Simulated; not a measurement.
## Sb (honeycomb bilayer): band gap by G0W0 on PBEsol

How far does one-shot GW move the PBEsol gap of Sb (honeycomb bilayer)?

Method: PBEsol, then G0W0 on it, plane waves, PAW.

### 1. The structure

The cell holds 4 atoms: 4 Sb. Cell: a = 4.120 Å, b = 4.120 Å, c = 40.400 Å, α = 90.0°, β = 90.0°, γ = 120.0°. Regions: layer 1 (Sb-hc), 2 atoms (2 Sb); layer 2 (Sb-hc), 2 atoms (2 Sb). Vacuum lies along c.

The start is a generated structure, not a measured one. At the settings of the band run the largest force is still 0.07 eV/Å. Spin-orbit coupling is left out unless a step names it. The Coulomb interaction is cut off across the vacuum.

The logs state that the PAW files were generated under PBE.

### 2. Relaxing the structure

The structure is relaxed first.

This step: DFT, PBEsol-D3(BJ), plane waves, PAW; PAW set soft_1.

input.yaml

```yaml
crystal:
  lattice:
    - [4.12, 0.0, 0.0]
    - [-2.06, 3.5680246636, 0.0]
    - [0.0, 0.0, 40.4]
  atoms:
    - { symbol: Sb, position: [0.3333333333, 0.6666666667, 0.4591584159] }
    - { symbol: Sb, position: [0.6666666667, 0.3333333333, 0.4185643565] }
    - { symbol: Sb, position: [0.6666666667, 0.3333333333, 0.5814356435] }
    - { symbol: Sb, position: [0.3333333333, 0.6666666667, 0.5408415841] }
  periodic: [true, true, false]
kpoints:
  mp_grid: { grid: [6, 6, 1] }
hamiltonian:
  xc: pbesol
  dispersion: d3bj
  pseudopotentials: { kind: paw, paw: { folder: soft_1 }, xc_functional: pbe }
scf:
  occupations: { method: fermi_dirac, width: 0.02 }
relax:
  f_tol: 0.01
  max_steps: 100
  cell: {}
```

The run is started by

```console
$ dft run input.yaml --threads 4 --pin off --max-ram 17510MiB --backend cpu --events-out ev --progress --plain --runs-dir out
```

Numbers of over 12 decimals in the logs are rounded to 6 here.

The log of the run:

```text
Engine: dft, aarch64-unknown-linux-gnu
Pseudopotentials: kind: paw
Pseudopotential: Sb, paw, valence charge 15, recommended cutoff 420 eV (normal), soft_1/Sb.paw
Functional definition: PBEsol
  exchange = pbesol_x
  correlation = pbesol_c
Crystal: 4 atoms, lattice volume = 593.891 Å³
Basis set: ecut = 420 eV, 11511 PW (Γ), exchange–correlation on 60×60×576 points (8 copies of the dense FFT grid, shifted against one another)
Bands: 36, of which v1, the nominal top of the filled ones, is band 30 counted from 1 (29 counted from 0)
Symmetry: 12 space group operations
Space group: P-6m2 (ITA 187), of the structure as read, at distance tolerance 8.4e-5 Å
k-points: 7 of 36 (time reversal used)
Non-local potential: Sb, projectors of the file, l = 0: 2, l = 1: 2, l = 2: 2, l = 3: 1
PAW form: soft (Blöchl's): semilocal exchange-correlation on the pseudo side does not see the compensation charge
PAW frozen core: Sb, regenerated for the run's functional, and the local potential with it (the file was generated under x = pbe(κ = 0.804, μ = 0.219515), c = pbe(β = 0.066725))
PAW one-centre angular grid: Sb, 590 points (default); XC on 64 Gauss nodes
Initial density: superposition of atomic densities (neutral atoms: chi_scale 0, normalization atom)
Initial wavefunctions: pseudopotential atomic-orbital guess
Functional: x = pbesol(κ = 0.804, μ = 0.123457), c = pbesol(β = 0.046)
iter 1 solved again at ethr=7.93e-4 eV; its pass at ethr=3.10e-3 eV (dr2=4.76e-1 eV) is discarded
SCF iter   1: F=—  HF=-25632.896491 eV  |F-HF|=—  |Δ(HF+E_count)|=         —  Δρ=8.48e-3  dr2=4.79e-1  ethr=7.93e-4  ⟨swp⟩=2.0  Hψ=1955  notcnv=0
preconditioner: auto → Resta (q_TF=auto, 1.862 Å⁻¹)  ε∞=1.9  [insulator: Δε(μ)=0.246 eV  Ē_g=7.368 eV  σ=0.020 eV  W_gap=1.00  n_scr=64 (ndim 8)  ℏωp=6.8 eV  f_vac=0.729  D(μ)=0.07/eV (n_scr^D=0)  ε∞_Penn≈1.9  vacuum switching on, ρ_ref=3.9e-3 e/Å³]
SCF iter   2: F=—  HF=-25632.809425 eV  |F-HF|=—  |Δ(HF+E_count)|=   8.71e-2  Δρ=4.43e-3  dr2=1.24e-1  ethr=7.93e-4  ⟨swp⟩=2.3  Hψ=326  notcnv=0
preconditioner: auto → LDOS  [insulator: Δε(μ)=0.236 eV  Ē_g=7.328 eV  σ=0.020 eV  W_gap=0.99  n_scr=64 (ndim 8)  ℏωp=6.8 eV  f_vac=0.730  D(μ)=0.09/eV (n_scr^D=2)  ε∞_Penn≈1.9  β→1.0]
SCF iter   3: F=—  HF=-25632.796173 eV  |F-HF|=—  |Δ(HF+E_count)|=   1.33e-2  Δρ=1.12e-3  dr2=6.26e-2  ethr=2.07e-4  ⟨swp⟩=4.9  Hψ=596  notcnv=0
SCF iter   4: F=—  HF=-25632.788570 eV  |F-HF|=—  |Δ(HF+E_count)|=   7.60e-3  Δρ=2.99e-4  dr2=8.93e-4  ethr=1.04e-4  ⟨swp⟩=3.7  Hψ=382  notcnv=0
SCF iter   5: F=—  HF=-25632.788703 eV  |F-HF|=—  |Δ(HF+E_count)|=   1.33e-4  Δρ=1.29e-4  dr2=2.24e-4  ethr=1.49e-6  ⟨swp⟩=3.7  Hψ=637  notcnv=0  defer=1
SCF iter   6: F=—  HF=-25632.788663 eV  |F-HF|=—  |Δ(HF+E_count)|=   4.00e-5  Δρ=2.01e-5  dr2=5.49e-6  ethr=3.73e-7  ⟨swp⟩=3.1  Hψ=538  notcnv=0  defer=1
SCF iter   7: F=—  HF=-25632.788740 eV  |F-HF|=—  |Δ(HF+E_count)|=   7.72e-5  Δρ=5.48e-6  dr2=2.95e-7  ethr=9.15e-9  ⟨swp⟩=3.9  Hψ=540  notcnv=0  defer=1
SCF iter   8: F=-25632.788741 eV  HF=-25632.788741 eV  |F-HF|=4.62e-9  |Δ(HF+E_count)|=   1.99e-7  Δρ=2.01e-6  dr2=2.88e-8  ethr=1.67e-10  ⟨swp⟩=6.9  Hψ=1230  notcnv=0
SCF 1 converged in 8 iterations: F = -25632.788741 eV  dr2 = 2.88e-8
  greatest PAW one-centre occupation: 0.996 electrons in one spin orbital (limit 2), on the Sb atom at site 1 (counted from 0), in its partial waves of l = 2
relax step   1: F+E_penalty+E_count = -25632.78874063 eV  Δ(F+E_penalty+E_count) = +0.000e0 eV  max|allowed force component| = 7.353e-1 eV/Å  Δτ_max = 0.0000 Å  P = -1.939 N/m  Ω = 593.891 Å³  fix = [c, alpha, beta]  reactions: c -0.000 N/m  (8 SCF iters, dr2 threshold 1.00e-7 eV, accepted)
[...]
relax step   2: F+E_penalty+E_count = -25632.89079371 eV  Δ(F+E_penalty+E_count) = -1.021e-1 eV  max|allowed force component| = 5.483e-1 eV/Å  Δτ_max = 0.1948 Å  P = -0.368 N/m  Ω = 583.929 Å³  energy of the carried Pulay correction = +2.265e-4 eV  fix = [c, alpha, beta]  reactions: c -0.000 N/m  (7 SCF iters, dr2 threshold 4.00e-7 eV, accepted)
[...]
relax step   3: F+E_penalty+E_count = -25632.92206233 eV  Δ(F+E_penalty+E_count) = -3.127e-2 eV  max|allowed force component| = 8.065e-2 eV/Å  Δτ_max = 0.0810 Å  P = -1.376 N/m  Ω = 585.674 Å³  energy of the carried Pulay correction = +1.866e-4 eV  fix = [c, alpha, beta]  reactions: c -0.000 N/m  (7 SCF iters, dr2 threshold 4.00e-7 eV, accepted)
[...]
relax step   4: F+E_penalty+E_count = -25632.94829718 eV  Δ(F+E_penalty+E_count) = -2.623e-2 eV  max|allowed force component| = 8.165e-2 eV/Å  Δτ_max = 0.0244 Å  P = -0.393 N/m  Ω = 567.791 Å³  energy of the carried Pulay correction = +6.017e-4 eV  fix = [c, alpha, beta]  reactions: c -0.000 N/m  (7 SCF iters, dr2 threshold 4.00e-7 eV, accepted)
[...]
relax step   5: F+E_penalty+E_count = -25632.95232164 eV  Δ(F+E_penalty+E_count) = -4.024e-3 eV  max|allowed force component| = 2.270e-2 eV/Å  Δτ_max = 0.0339 Å  P = -0.044 N/m  Ω = 563.231 Å³  energy of the carried Pulay correction = +7.096e-4 eV  fix = [c, alpha, beta]  reactions: c -0.000 N/m  (6 SCF iters, dr2 threshold 4.00e-7 eV, accepted)
[...]
relax step   6: F+E_penalty+E_count = -25632.95280963 eV  Δ(F+E_penalty+E_count) = -4.880e-4 eV  max|allowed force component| = 2.473e-3 eV/Å  Δτ_max = 0.0198 Å  P = -0.015 N/m  Ω = 562.697 Å³  energy of the carried Pulay correction = +7.223e-4 eV  fix = [c, alpha, beta]  reactions: c -0.000 N/m  (7 SCF iters, dr2 threshold 3.22e-8 eV, accepted)
[...]
relax step   7: F+E_penalty+E_count = -25632.95208334 eV  Δ(F+E_penalty+E_count) = +7.263e-4 eV  max|allowed force component| = 2.153e-3 eV/Å  Δτ_max = 0.0000 Å  P = -0.017 N/m  Ω = 562.697 Å³  fix = [c, alpha, beta]  reactions: c -0.000 N/m  stress off target by 1.65e-2 N/m on what of the cell is left free  SCF on the basis re-selected at this cell (its energy is not comparable with the rows above)  (7 SCF iters)
basis re-selected at this cell: Δ(F+E_penalty+E_count) = +7.263e-4 eV, ΔP = -0.001 N/m vs the last step (what re-selecting the basis moved, of the pressure what is left beyond the Pulay correction that the steps carried, after the strain that the cell walked since its last selection, with what the two solves' SCF thresholds leave and, on support functions, any second-order correction that the steps lacked; it is no measure of the basis error at this ecutwfc). The dense FFT grid was sized anew with the basis: this SCF ran on 27×27×288 points, the steps before it on 30×30×288, so part of this shift can come from that change (see relax.cell in the input reference). [rest of the remark cut]
SCF converged after 7 iterations
Free energy (F): -25632.952083 eV
Harris-Foulkes:  -25632.952083 eV  (|F-HF|=1.09e-10)
Internal energy: -25632.952083 eV  (E = F + TS)
E sigma→0 (E₀):  -25632.952083 eV
Fermi energy:    -4.315358 eV
--- Per-component energies (eV) ---
  E_band       = -1518.213635
  E_kinetic    = 652.879031
  E_local      = -165688.426659  (includes V_loc(G=0)·N_el)
  E_nonlocal   = 1565.995646
  E_hartree    = 81871.290766
  E_xc         = -391.781328
  E_vxc        = -361.577691  (∫ρ·V_xc dr)
  E_paw        = -17871.073450  (= ΣΔE_a)
  E_vpaw       = -1429.666123  (= ΣTr[D̂ρ^β])
  E_aug_tail   = 0.000523  (compensation charges beyond the density's cutoff)
  E_ewald      = 74227.924599
  E_disp       = -1.088632  (pairwise vdW)
  E_core_change = 1.327420  (= ΣΔE_core)
  E_smearing   = -0.000000  (= −TS)
  E_closure    = 0.000000  (closes the sum)
  Σ components = -25632.952083   (vs F -25632.952083, Δ=0.00e0)
--- Forces (eV/Å), atoms counted from 1 ---
  atom   1  Sb     0.00000000    -0.00000000    -0.00215320
  atom   2  Sb    -0.00000000     0.00000000     0.00066514
  atom   3  Sb    -0.00000000     0.00000000    -0.00066514
  atom   4  Sb     0.00000000    -0.00000000     0.00215320
  max |Σ_I F_I| component: 1.85e-17 eV/Å
--- 2D stress c σ (N/m, compression-positive) ---
       -0.016510      -0.000000       0.000000
       -0.000000      -0.016510      -0.000000
        0.000000       0.000000       0.000000
  P = ½ c Tr σ = -0.0165 N/m
--- Relaxed structure (6 steps of the walk, 6 accepted, 1 SCFs on fresh bases) ---
  F+E_penalty+E_count = -25632.95208334 eV   max|allowed force component| = 2.153e-3 eV/Å   (the final SCF, on the basis selected at the relaxed cell)
  cell:  # Å, volume = 562.6973 Å³
    - [4.010342, 0, 0.0]
    - [-2.005171, 3.473058, 0.0]
    - [0.0, 0.0, 40.4]
  atoms:
    - { symbol: Sb, position: [0.333333, 0.666667, 0.452516] }
    - { symbol: Sb, position: [0.666667, 0.333333, 0.411841] }
    - { symbol: Sb, position: [0.666667, 0.333333, 0.588159] }
    - { symbol: Sb, position: [0.333333, 0.666667, 0.547484] }
```

It took 16 s on 4 threads of Arm Neoverse V2, shared host; peak memory 0.86 GiB; 62 s of CPU time.

The steps of the relaxation:

| step | energy less that of the first step (eV) | largest force component (eV/Å) | volume (Å³) |
| --- | --- | --- | --- |
| 1 | 0.0000 | 0.7353 | 593.89 |
| 2 | -0.1021 | 0.5483 | 583.93 |
| 3 | -0.1333 | 0.0806 | 585.67 |
| 4 | -0.1596 | 0.0816 | 567.79 |
| 5 | -0.1636 | 0.0227 | 563.23 |
| 6 | -0.1641 | 0.0025 | 562.70 |
| 7* | -0.1633 | 0.0022 | 562.70 |

Relaxation steps marked * repeat the geometry before them on a plane-wave basis chosen anew for their cell, so energy and pressure can jump there.

Forces are held to the 12 operations that the run works with; a distortion that breaks them can't arise in this run.

| cell as run | before | after | change |
| --- | --- | --- | --- |
| a (Å) | 4.120 | 4.010 | -2.7 % |
| b (Å) | 4.120 | 4.010 | -2.7 % |

The atoms that moved most (Å, along periodic axes as changes of fractional coordinates times the final cell, across vacuum about the mean position):

| atom | dx | dy | dz | length |
| --- | --- | --- | --- | --- |
| Sb2 | 0.000 | 0.000 | -0.272 | 0.272 |
| Sb3 | 0.000 | 0.000 | 0.272 | 0.272 |
| Sb4 | 0.000 | 0.000 | 0.268 | 0.268 |
| Sb1 | 0.000 | 0.000 | -0.268 | 0.268 |

Final coordinates:

```xyz
4
Lattice="4.0103 0.0000 0.0000 -2.0052 3.4731 0.0000 0.0000 0.0000 40.4000" Properties=species:S:1:pos:R:3
Sb    0.0000    2.3154   18.2816
Sb    2.0052    1.1577   16.6384
Sb    2.0052    1.1577   23.7616
Sb    0.0000    2.3154   22.1184
```

### 3. Bands along the symmetry lines

Levels along a band path and on the mesh show where this functional puts the band edges.

This step: DFT, PBEsol, plane waves, PAW; PAW set soft_1.

The cell differs from the one that the last finished run ended in (c 40.400 → 37.400 Å).

input.yaml

```yaml
crystal:
  lattice:
    - [4.0103421423, 0.0, 0.0]
    - [-2.0051710711, 3.4730581731, 0.0]
    - [0.0, 0.0, 37.4]
  atoms:
    - { symbol: Sb, position: [0.3333333333, 0.6666666667, 0.4487071665] }
    - { symbol: Sb, position: [0.6666666667, 0.3333333333, 0.4047697972] }
    - { symbol: Sb, position: [0.6666666667, 0.3333333333, 0.5952302028] }
    - { symbol: Sb, position: [0.3333333333, 0.6666666667, 0.5512928335] }
  periodic: [true, true, false]
kpoints:
  mp_grid: { grid: [6, 6, 1] }
  band_path:
    path:
      - [0, 0, 0]
      - [0.5, 0, 0]
      - [0.3333333333333, 0.3333333333333, 0]
      - [0, 0, 0]
    npoints: 10
hamiltonian:
  xc: pbesol
  pseudopotentials: { kind: paw, paw: { folder: soft_1 }, xc_functional: pbe }
scf:
  occupations: { method: fermi_dirac, width: 0.02 }
  n_extra_bands: 5
output:
  eigenvalues: true
  forces: true
  stress: true
  write_density: true
  write_potential: true
  elf: true
  volumetric_format: npy
```

The log of the run:

```text
[...]
Crystal: 4 atoms, lattice volume = 520.913 Å³
Basis set: ecut = 420 eV, 10229 PW (Γ), exchange–correlation on 54×54×500 points (8 copies of the dense FFT grid, shifted against one another)
Bands: 35, of which v1, the nominal top of the filled ones, is band 30 counted from 1 (29 counted from 0)
Symmetry: 12 space group operations
[...]
k-points: 7 of 36 (time reversal used)
[...]
SCF iter   8: F=-25631.863470 eV  HF=-25631.863470 eV  |F-HF|=1.19e-8  |Δ(HF+E_count)|=   1.12e-6  Δρ=9.13e-7  dr2=7.39e-9  ethr=1.67e-10  ⟨swp⟩=18.3  Hψ=2470  notcnv=0
SCF 1 converged in 8 iterations: F = -25631.863470 eV  dr2 = 7.39e-9
[...]
NSCF: frozen V_eff on 31 k-points
SCF converged after 8 iterations
Free energy (F): -25631.863470 eV
[...]
Internal energy: -25631.863470 eV  (E = F + TS)
E sigma→0 (E₀):  -25631.863470 eV
Fermi energy:    -4.315382 eV
[...]
--- Forces (eV/Å), atoms counted from 1 ---
  atom   1  Sb     0.00000000    -0.00000000    -0.06686307
  atom   2  Sb    -0.00000000     0.00000000    -0.07185609
  atom   3  Sb     0.00000000     0.00000000     0.07185609
  atom   4  Sb     0.00000000    -0.00000000     0.06686307
  max |Σ_I F_I| component: 9.25e-17 eV/Å
--- 2D stress c σ (N/m, compression-positive) ---
        1.242897      -0.000000       0.000000
        0.000000       1.242897       0.000000
        0.000000       0.000000       0.000000
  P = ½ c Tr σ = 1.2429 N/m
--- Band table (eV; the first three rows and the last of 7) ---
  k-point 0: bands = [... 26 lower, -4.7325, -4.7325, -4.6582, -4.6582, -3.0935, -2.6086, -1.9601, -1.9601, ... 1 higher]
  k-point 1: bands = [... 26 lower, -6.0811, -5.3448, -5.2711, -4.8381, -3.1264, -2.8016, -1.4910, -1.4347, ... 1 higher]
  k-point 2: bands = [... 26 lower, -6.1974, -6.1414, -6.0683, -5.3929, -3.9510, -3.2320, -2.0862, -1.3666, ... 1 higher]
  k-point 6: bands = [... 26 lower, -7.3253, -6.8899, -6.6992, -6.3364, -3.8609, -3.2821, -1.7860, -1.7309, ... 1 higher]
```

Run time: 7.5 s. Hardware: 4 threads; peak memory 0.93 GiB.

In the SCF lines HF is the Harris–Foulkes energy and dr2 the Hartree energy of the density residual, in eV; the loop may stop once dr2 is under the threshold and the program's other checks hold. Hψ counts applications of the Hamiltonian.

Numbers from this step:

```
filled bands                    : 30
gap                             : 0.7071 eV
valence top at                  : Γ
conduction bottom at            : k = (0.000, 0.333, 0.000)
least direct gap                : 1.236 eV
cell height                     : 37.40 Å
thickness between outer atoms   : 7.123 Å
ionisation potential (top face) : 4.658 eV
electron affinity (top face)    : 3.951 eV
```

Over mesh and path the gap is 0.707 eV, from k = Γ to k = (0.000, 0.333, 0.000). The least direct gap found is 1.236 eV, at k = (0.250, 0.000, 0.000).

The electronic bands at the labelled points (eV, zero at the top of the highest nominally filled band):

| point | band 27 | band 28 | band 29 | band 30 | band 31 | band 32 | band 33 | band 34 |
| --- | --- | --- | --- | --- | --- | --- | --- | --- |
| Γ | -0.07 | -0.07 | 0.00 | 0.00 | 1.56 | 2.05 | 2.70 | 2.70 |
| halfway | -1.37 | -1.13 | -1.05 | -0.30 | 0.93 | 1.45 | 3.15 | 3.33 |
| M | -2.18 | -1.79 | -1.71 | -1.52 | 1.23 | 1.60 | 1.69 | 2.80 |
| halfway | -2.68 | -2.28 | -2.10 | -1.48 | 1.34 | 2.06 | 2.54 | 2.63 |
| K | -2.67 | -2.23 | -2.04 | -1.68 | 0.80 | 1.38 | 2.87 | 2.93 |
| halfway | -2.17 | -2.07 | -1.30 | -0.28 | 1.70 | 2.37 | 2.43 | 2.83 |
| Γ | -0.07 | -0.07 | 0.00 | 0.00 | 1.56 | 2.05 | 2.70 | 2.70 |

Electrostatic potential energy in the ca plane at fractional y = 0.333, with atoms of Sb within 0.2 Å of it. With pseudopotentials it is smooth inside the atoms' cores, unlike the true potential.

Values in eV, 6 rows by 16 columns, each cell a mean:
```
  0   0  -2 -18 -20  -4  -2  -1  -1  -4 -16 -22  -3   0   0   0
  0   0  -4 -38 -40  -6  -1   0  -1  -3 -34 -42  -8   0   0   0
  0   0  -3 -34 -37  -5  -1   0  -1  -3 -31 -40  -6   0   0   0
  0   0  -1 -11 -13  -5  -2  -1  -2  -4 -10 -14  -2   0   0   0
  0   0   0  -2  -4  -9  -5  -1  -3  -9  -4  -2  -1   0   0   0
  0   0  -1  -3  -4  -8  -4  -1  -3  -8  -5  -3  -1   0   0   0
```
Columns run along c (16.0 Å, from fractional 0.30 to 0.73 of the cell; values clipped at the 3rd and 97th percentile), rows up along a (4.0 Å). Atoms in or near the plane, at fractional coordinates: Sb at (0.40, 0.67), Sb at (0.60, 0.67).

ELF in the ca plane at fractional y = 0.333, with atoms of Sb within 0.2 Å of it. It is the smooth field of the valence electrons, not physical close to the nuclei.

Ten even steps from '0' (0.00) to '9' (0.85), each cell a mean:
```
00002478865556655431001345566555788642000000
00024799753334542110000123454333589974200000
00136899630023431000000012343101479985310000
00136999620013331000000001333100369986310000
00136899631123431000000012343111479985210000
00024789754345543210000123454334689864100000
00001467765556655431002455566555677531000000
00000123444556556663004666556554442100000000
00000000011344556774115775554421100000000000
00000000112345556774114775555432110000000000
00000124555566556653003666566555543210000000
```
Columns run along c (16.0 Å, from fractional 0.30 to 0.73 of the cell), rows up along a (4.0 Å). Atoms in or near the plane, at fractional coordinates: Sb at (0.40, 0.67), Sb at (0.60, 0.67).

[end of part 1 of 2]

[Paths, hosts, dates, memory and timing lines, banners, echoed tables and standing remarks are left out of the program output.]

[Logs are printed without paths, hosts, clocks, repeated set-up lines and the standing remarks that a program may print on its own settings, such as how far it seeks lower states.]

[Runs of the session that timed out or met a known fault of the program may be left out.]

[Cells called generated may have been cut or substituted from an entry of the Crystallography Open Database or the Materials Project.]

[Hosts, paths, dates, database ids (printed as entryN), source tags and the programs' standing remarks are cut or masked in the printed files.]
